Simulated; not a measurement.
# How the conductance of HfC/GaN/HfC changes with thickness, part 2 of 6

How fast does the current through HfC/GaN/HfC fall with each added layer? Both electrodes are HfC rock salt(111); the barrier is GaN wurtzite(0001) (whole bilayers). In the first transport cell, after relaxation, the nearest pair of electrode and barrier is C–N at 3.39 Å, at a slant, too long for a bond, at the lower face and C–N at 2.50 Å, along the normal, at the upper one. A gap without bonds adds to the barrier. All share a net of side 3.288 Å, which strains the lower electrode by +0.0 % and the barrier by +2.1 %, against typed lattice constants near PBE's. The first steps treat the bulk electrodes alone.

PBE DFT, plane waves, PAW files (the session's first sound run).

So far. Step 2 (The strained electrode): Little changed from the start: no atom moved by 0.005 Å and no cell edge by 0.1 %.

The structure was built from a prototype and need not be the compound's stable phase.

### 3. Relaxation

System of this step: HfC/GaN/HfC. The cell holds 16 atoms: 4 Hf, 4 C, 4 N and 4 Ga. Its edges and angles: a = 3.288 Å, b = 3.288 Å, c = 34.633 Å, α = 90.0°, β = 90.0°, γ = 120.0°. Vacuum lies along c.

Tunnelling depends exponentially on distance, so the interfaces are relaxed first. A short slab in vacuum serves: only the barrier and the layers next to it are taken over, and later cells can add or drop layers in the barrier's middle. The dipole correction removes the field that unlike faces would set up across the vacuum.

Input file input.yaml:

```yaml
crystal:
  lattice:
    - [3.288, 0.0, 0.0]
    - [-1.644, 2.8474915276, 0.0]
    - [0.0, 0.0, 34.6329170505]
  atoms:
    - { symbol: Hf, position: [0.33333333, 0.66666667, 0.2309941143] }
    - { symbol: C, position: [0.66666667, 0.33333333, 0.2697535602] }
    - { symbol: Hf, position: [0.0, 0.0, 0.308513006] }
    - { symbol: C, position: [0.33333333, 0.66666667, 0.3472724519] }
    - { symbol: "N", position: [0.66666667, 0.33333333, 0.3790341426] }
    - { symbol: Ga, position: [0.0, 0.0, 0.3973690785] }
    - { symbol: "N", position: [0.0, 0.0, 0.4535664023] }
    - { symbol: Ga, position: [0.66666667, 0.33333333, 0.4719013381] }
    - { symbol: "N", position: [0.66666667, 0.33333333, 0.5280986619] }
    - { symbol: Ga, position: [0.0, 0.0, 0.5464335977] }
    - { symbol: "N", position: [0.0, 0.0, 0.6026309215] }
    - { symbol: Ga, position: [0.66666667, 0.33333333, 0.6209658574] }
    - { symbol: C, position: [0.0, 0.0, 0.6527275481] }
    - { symbol: Hf, position: [0.33333333, 0.66666667, 0.691486994] }
    - { symbol: C, position: [0.66666667, 0.33333333, 0.7302464398] }
    - { symbol: Hf, position: [0.0, 0.0, 0.7690058857] }
kpoints:
  mp_grid: { grid: [8, 8, 1] }
scf:
  occupations: { method: fermi_dirac, width: 0.1 }
  max_iter: 150
hamiltonian:
  xc: pbe
efield:
  axis: 3
  dipole_correction: true
relax:
  f_tol: 0.04
  max_steps: 60
output:
  forces: true
```

Run with:

```bash
$ dft run input.yaml --threads 4 --pin off --max-ram 10240MiB --backend cpu --events-out ev --progress --plain --runs-dir out
```

Numbers of over 12 decimals in the logs are rounded to 6 here.

Output:

```text
[...]
Crystal: 16 atoms, lattice volume = 324.252 Å³
Basis set: ecut = 420 eV, 6451 PW (Γ), exchange–correlation on 48×48×480 points (8 copies of the dense FFT grid, shifted against one another)
Bands: 116, of which v1, the nominal top of the filled ones, is band 96 counted from 1 (95 counted from 0)
Symmetry: 6 space group operations
[...]
k-points: 10 of 64 (time reversal used)
[...]
SCF iter   1: F=—  HF=-80553.690863 eV  |F-HF|=—  |Δ(HF+E_count)|=         —  Δρ=2.79e-2  dr2=1.75e2  ethr=1.77e-3  p=-0.038 e·Å  D=-2.13e-2 V/Å  ΔV_dip=0.74 eV  dr2_dipole=1.46e2  V_vac-E_F(+/−)=5.51/4.77 eV  ⟨swp⟩=6.9  Hψ=4513  notcnv=0  defer=34
efield: sawtooth ramp at fractional position 0.9500 (placed from the atoms, in the widest stretch of the axis that holds none; the zero of the levels goes with the place), width 0.1000; the density the first Hamiltonian is built on has a dipole p = -0.038 e·Å; the dipole correction subtracts the counter field D = -2.13e-2 V/Å, which shifts the + side's vacuum level by +0.74 eV against the − side's; the planar-averaged density in the ramp window peaks in size at 1.4e-4 e/Å³
[...]
SCF iter   2: F=—  HF=-80552.773704 eV  |F-HF|=—  |Δ(HF+E_count)|=   9.17e-1  Δρ=7.15e-3  dr2=2.76e0  ethr=1.77e-3  p=0.037 e·Å  D=2.08e-2 V/Å  ΔV_dip=-0.72 eV  dr2_dipole=2.93e0  V_vac-E_F(+/−)=3.88/4.60 eV  ⟨swp⟩=2.9  Hψ=1528  notcnv=0  defer=69
[...]
SCF iter   9: F=-80552.707689 eV  HF=-80552.707712 eV  |F-HF|=2.29e-5  |Δ(HF+E_count)|=   3.08e-6  Δρ=3.35e-5  dr2=1.46e-5  ethr=2.08e-8  p=0.001 e·Å  D=8.15e-4 V/Å  ΔV_dip=-0.03 eV  dr2_dipole=9.85e-6  V_vac-E_F(+/−)=4.38/4.41 eV  ⟨swp⟩=6.1  Hψ=4865  notcnv=0
WARN: efield: at this solve's end the planar-averaged density reaches 1.50e-5 e/Å³ inside the ramp window [0.9211, 0.0789] (bound 1e-5 e/Å³); by the running means of the window's planes the mean density over a ramp is at most 1.26e-5 e/Å³, which is held to the bound (the quickstart, § The vacuum guard, A window that rings); the window's nearer edge stands 5.27 Å from this solve's nearest atom along the axis. Its work [...]
SCF 1 converged in 9 iterations: F = -80552.707689 eV  dr2 = 1.46e-5
[...]
relax step   1: F+E_penalty+E_count = -80552.70768942 eV  Δ(F+E_penalty+E_count) = +0.000e0 eV  max|allowed force component| = 1.878e0 eV/Å  Δτ_max = 0.0000 Å  (9 SCF iters, dr2 threshold 4.00e-5 eV, accepted)
[...]
SCF iter   1: F=—  HF=-80553.635597 eV  |F-HF|=—  |Δ(HF+E_count)|=         —  Δρ=1.85e-2  dr2=1.02e1  ethr=3.10e-3  p=0.001 e·Å  D=8.18e-4 V/Å  ΔV_dip=-0.03 eV  dr2_dipole=3.53e0  V_vac-E_F(+/−)=4.59/4.62 eV  ⟨swp⟩=4.0  Hψ=2985  notcnv=0  defer=20
efield: sawtooth ramp at fractional position 0.9500 (handed on by an earlier solve), width 0.1000; the density the first Hamiltonian is built on has a dipole p = 0.001 e·Å; the dipole correction subtracts the counter field D = 8.18e-4 V/Å, which shifts the + side's vacuum level by -0.03 eV against the − side's; the planar-averaged density in the ramp window peaks in size at 1.8e-5 e/Å³
[...]
SCF iter   2: F=—  HF=-80553.433713 eV  |F-HF|=—  |Δ(HF+E_count)|=   2.02e-1  Δρ=1.16e-2  dr2=7.12e-1  ethr=3.10e-3  p=-0.002 e·Å  D=-9.57e-4 V/Å  ΔV_dip=0.03 eV  dr2_dipole=1.69e-1  V_vac-E_F(+/−)=4.31/4.28 eV  ⟨swp⟩=2.3  Hψ=1548  notcnv=0  defer=59
[...]
SCF iter   8: F=-80553.327546 eV  HF=-80553.327574 eV  |F-HF|=2.83e-5  |Δ(HF+E_count)|=   4.88e-6  Δρ=6.03e-5  dr2=3.80e-5  ethr=5.21e-8  p=-0.003 e·Å  D=-1.42e-3 V/Å  ΔV_dip=0.05 eV  dr2_dipole=2.33e-10  V_vac-E_F(+/−)=4.46/4.41 eV  ⟨swp⟩=3.8  Hψ=5053  notcnv=0
[...]
SCF 2 converged in 8 iterations: F = -80553.327546 eV  dr2 = 3.80e-5
[...]
relax step   2: F+E_penalty+E_count = -80553.32754568 eV  Δ(F+E_penalty+E_count) = -6.199e-1 eV  max|allowed force component| = 3.135e0 eV/Å  Δτ_max = 0.1932 Å  (8 SCF iters, dr2 threshold 1.00e-4 eV, accepted)
SCF iter   1: F=—  HF=-80554.415860 eV  |F-HF|=—  |Δ(HF+E_count)|=         —  Δρ=1.73e-2  dr2=2.03e1  ethr=3.10e-3  p=-0.003 e·Å  D=-1.42e-3 V/Å  ΔV_dip=0.05 eV  dr2_dipole=1.14e1  V_vac-E_F(+/−)=4.72/4.67 eV  ⟨swp⟩=4.4  Hψ=2954  notcnv=0  defer=9
[...]
SCF iter   8: F=-80554.134987 eV  HF=-80554.135016 eV  |F-HF|=2.85e-5  |Δ(HF+E_count)|=   1.37e-7  Δρ=8.00e-5  dr2=4.15e-5  ethr=5.21e-8  p=-0.004 e·Å  D=-2.05e-3 V/Å  ΔV_dip=0.07 eV  dr2_dipole=1.75e-7  V_vac-E_F(+/−)=4.44/4.37 eV  ⟨swp⟩=3.6  Hψ=4697  notcnv=0
[...]
SCF 3 converged in 8 iterations: F = -80554.134987 eV  dr2 = 4.15e-5
relax step   3: F+E_penalty+E_count = -80554.13498724 eV  Δ(F+E_penalty+E_count) = -8.074e-1 eV  max|allowed force component| = 2.306e0 eV/Å  Δτ_max = 0.1943 Å  (8 SCF iters, dr2 threshold 1.00e-4 eV, accepted)
[... from here on, the SCF cycles and remarks between the steps are left out ...]
relax step   4: F+E_penalty+E_count = -80554.91458315 eV  Δ(F+E_penalty+E_count) = -7.796e-1 eV  max|allowed force component| = 1.645e0 eV/Å  Δτ_max = 0.1950 Å  (7 SCF iters, dr2 threshold 1.00e-4 eV, accepted)
relax step   5: F+E_penalty+E_count = -80555.26179686 eV  Δ(F+E_penalty+E_count) = -3.472e-1 eV  max|allowed force component| = 1.401e0 eV/Å  Δτ_max = 0.1948 Å  (7 SCF iters, dr2 threshold 1.00e-4 eV, accepted)
relax step   6: F+E_penalty+E_count = -80555.54582377 eV  Δ(F+E_penalty+E_count) = -2.840e-1 eV  max|allowed force component| = 9.417e-1 eV/Å  Δτ_max = 0.2000 Å  (7 SCF iters, dr2 threshold 1.00e-4 eV, accepted)
relax step   7: F+E_penalty+E_count = -80555.74568103 eV  Δ(F+E_penalty+E_count) = -1.999e-1 eV  max|allowed force component| = 3.554e-1 eV/Å  Δτ_max = 0.2000 Å  (7 SCF iters, dr2 threshold 1.00e-4 eV, accepted)
relax step   8: F+E_penalty+E_count = -80555.83396879 eV  Δ(F+E_penalty+E_count) = -8.829e-2 eV  max|allowed force component| = 1.326e-1 eV/Å  Δτ_max = 0.2000 Å  (9 SCF iters, dr2 threshold 1.80e-5 eV, accepted)
relax step   9: F+E_penalty+E_count = -80555.81946343 eV  Δ(F+E_penalty+E_count) = +1.451e-2 eV  max|allowed force component| = 4.783e-1 eV/Å  Δτ_max = 0.1595 Å  (10 SCF iters, dr2 threshold 2.45e-6 eV, rejected (line search))
relax step  10: F+E_penalty+E_count = -80555.84306622 eV  Δ(F+E_penalty+E_count) = -9.097e-3 eV  max|allowed force component| = 3.057e-2 eV/Å  Δτ_max = 0.0719 Å  (12 SCF iters, accepted)
relax step  11: F+E_penalty+E_count = -80555.84356016 eV  Δ(F+E_penalty+E_count) = -4.939e-4 eV  max|allowed force component| = 6.357e-2 eV/Å  Δτ_max = 0.0616 Å  (10 SCF iters, accepted)
relax step  12: F+E_penalty+E_count = -80555.84401998 eV  Δ(F+E_penalty+E_count) = -4.598e-4 eV  max|allowed force component| = 6.336e-2 eV/Å  Δτ_max = 0.0419 Å  (10 SCF iters, accepted)
relax step  13: F+E_penalty+E_count = -80555.84459351 eV  Δ(F+E_penalty+E_count) = -5.735e-4 eV  max|allowed force component| = 3.193e-2 eV/Å  Δτ_max = 0.0097 Å  (6 SCF iters, dr2 threshold 3.99e-6 eV, accepted)
[...]
SCF iter   4: F=-80555.844596 eV  HF=-80555.844596 eV  |F-HF|=1.16e-7  |Δ(HF+E_count)|=   2.40e-7  Δρ=2.44e-6  dr2=9.47e-8  ethr=5.21e-11  p=-0.006 e·Å  D=-3.52e-3 V/Å  ΔV_dip=0.12 eV  dr2_dipole=2.98e-8  V_vac-E_F(+/−)=4.32/4.20 eV  ⟨swp⟩=4.0  Hψ=5339  notcnv=0
[...]
SCF 14 converged in 4 iterations: F = -80555.844596 eV  dr2 = 9.47e-8
relax step  14: F+E_penalty+E_count = -80555.84459613 eV  Δ(F+E_penalty+E_count) = -2.620e-6 eV  max|allowed force component| = 3.219e-2 eV/Å  Δτ_max = 0.0000 Å  (4 SCF iters, accepted)
SCF converged after 4 iterations
Free energy (F): -80555.844596 eV
[...]
Internal energy: -80555.550056 eV  (E = F + TS)
E sigma→0 (E₀):  -80555.697326 eV
Entropy (-TS):   -0.294540 eV (-18.409 meV/atom)
Fermi energy:    7.391818 eV
Dipole field:    D = -0.003337 V/Å  (p = -0.005980 e·Å, saw-weighted, corrected)
Work function:   Φ+ = 4.3145 eV (in doubt: plateau slope 1.2e-2 eV/Å)   Φ− = 4.2000 eV
Levels:          The Fermi level and band energies are counted from a zero that moves with the ramp; work functions are not
Vacuum region:   at the solve's end the planar-averaged density reaches 8.43e-5 e/Å³ inside the ramp window [0.9169, 0.0746] (bound 1e-5 e/Å³)
[...]
--- Forces (eV/Å), atoms counted from 1 ---
  atom   1  Hf     0.00000000    -0.00000000     0.00509208
  atom   2  C      0.00000000     0.00000000    -0.00570270
  atom   3  Hf     0.00000000    -0.00000000    -0.00060333
  atom   4  C      0.00000000     0.00000000     0.00059448
  atom   5  N      0.00000000    -0.00000000    -0.01884658
  atom   6  Ga     0.00000000     0.00000000     0.02500135
  atom   7  N      0.00000000     0.00000000    -0.02621595
  atom   8  Ga     0.00000000    -0.00000000     0.03219511
  atom   9  N      0.00000000    -0.00000000    -0.02059736
  atom  10  Ga     0.00000000     0.00000000     0.01150767
  atom  11  N      0.00000000     0.00000000     0.01278574
  atom  12  Ga     0.00000000    -0.00000000    -0.00969945
  atom  13  C     -0.00000000     0.00000000    -0.00225969
  atom  14  Hf     0.00000000     0.00000000     0.00275197
  atom  15  C      0.00000000    -0.00000000    -0.00257868
  atom  16  Hf     0.00000000     0.00000000    -0.00340124
  max |Σ_I F_I| component: 2.34e-5 eV/Å
--- Relaxed structure (14 steps of the walk, 13 accepted, 0 SCFs on fresh bases) ---
  F+E_penalty+E_count = -80555.84459613 eV   max|allowed force component| = 3.219e-2 eV/Å
  atoms:
    - { symbol: Hf, position: [0.333333, 0.666667, 0.206246] }
    - { symbol: C, position: [0.666667, 0.333333, 0.234382] }
    - { symbol: Hf, position: [-8.134544901550335e-17, 3.469446951953696e-17, 0.283449] }
    - { symbol: C, position: [0.333333, 0.666667, 0.308223] }
    - { symbol: N, position: [0.666667, 0.333333, 0.389455] }
    - { symbol: Ga, position: [-3.544331089058518e-17, 3.4694469519535877e-17, 0.398683] }
    - { symbol: N, position: [-2.8031790450363366e-17, 3.4694469519535945e-17, 0.459140] }
    - { symbol: Ga, position: [0.666667, 0.333333, 0.474233] }
    - { symbol: N, position: [0.666667, 0.333333, 0.532773] }
    - { symbol: Ga, position: [-3.270648797459071e-17, 3.469446951953585e-17, 0.549321] }
    - { symbol: N, position: [-2.962015100424094e-17, 3.4694469519535674e-17, 0.607292] }
    - { symbol: Ga, position: [0.666667, 0.333333, 0.628073] }
    - { symbol: C, position: [8.569468252872106e-18, 3.4694469519535593e-17, 0.679335] }
    - { symbol: Hf, position: [0.333333, 0.666667, 0.708475] }
    - { symbol: C, position: [0.666667, 0.333333, 0.755735] }
    - { symbol: Hf, position: [-9.575466414723265e-18, 3.4694469519535316e-17, 0.785186] }
```

It took 1.8 min on 4 threads of Arm Neoverse V2, shared host; peak memory 1.1 GiB.

Step by step:

```csv
step,energy less that of the first step (eV),largest force component (eV/Å)
1,0.0000,1.8778
2,-0.6199,3.1355
3,-1.4273,2.3059
4,-2.2069,1.6451
5,-2.5541,1.4013
6,-2.8381,0.9417
7,-3.0380,0.3554
8,-3.1263,0.1326
9,-3.1118,0.4783
10,-3.1354,0.0306
11,-3.1359,0.0636
12,-3.1363,0.0634
13,-3.1369,0.0319
14,-3.1369,0.0322
```

Relaxation step 9 was tried and not accepted.

The run keeps the 6 symmetry operations that it works with, so distortions that break them were not tested.

The atoms that moved most (Å):

```csv
atom,dx,dy,dz,length
C4,0.000,0.000,-1.352,1.352
C2,0.000,0.000,-1.225,1.225
C13,0.000,0.000,0.921,0.921
C15,0.000,0.000,0.883,0.883
Hf3,0.000,0.000,-0.868,0.868
Hf1,0.000,0.000,-0.857,0.857
Hf14,0.000,0.000,0.588,0.588
Hf16,0.000,0.000,0.560,0.560
```

This step gave:

- free energy: -80555.8446 eV
- Fermi energy: 7.392 eV

The largest force component on a free atom ends at 0.032 eV/Å. At one or more of this run's solves the program warned of density in the dipole ramp over its bound, where dipole, forces and levels can be off.

[end of part 2 of 6]

[Logs are printed without paths, hosts, clocks, repeated set-up lines and the standing remarks that a program may print on its own settings, such as how far it seeks lower states.]

[Hosts, paths, dates, database ids (printed as entryN), source tags and the programs' standing remarks are cut or masked in the printed files.]
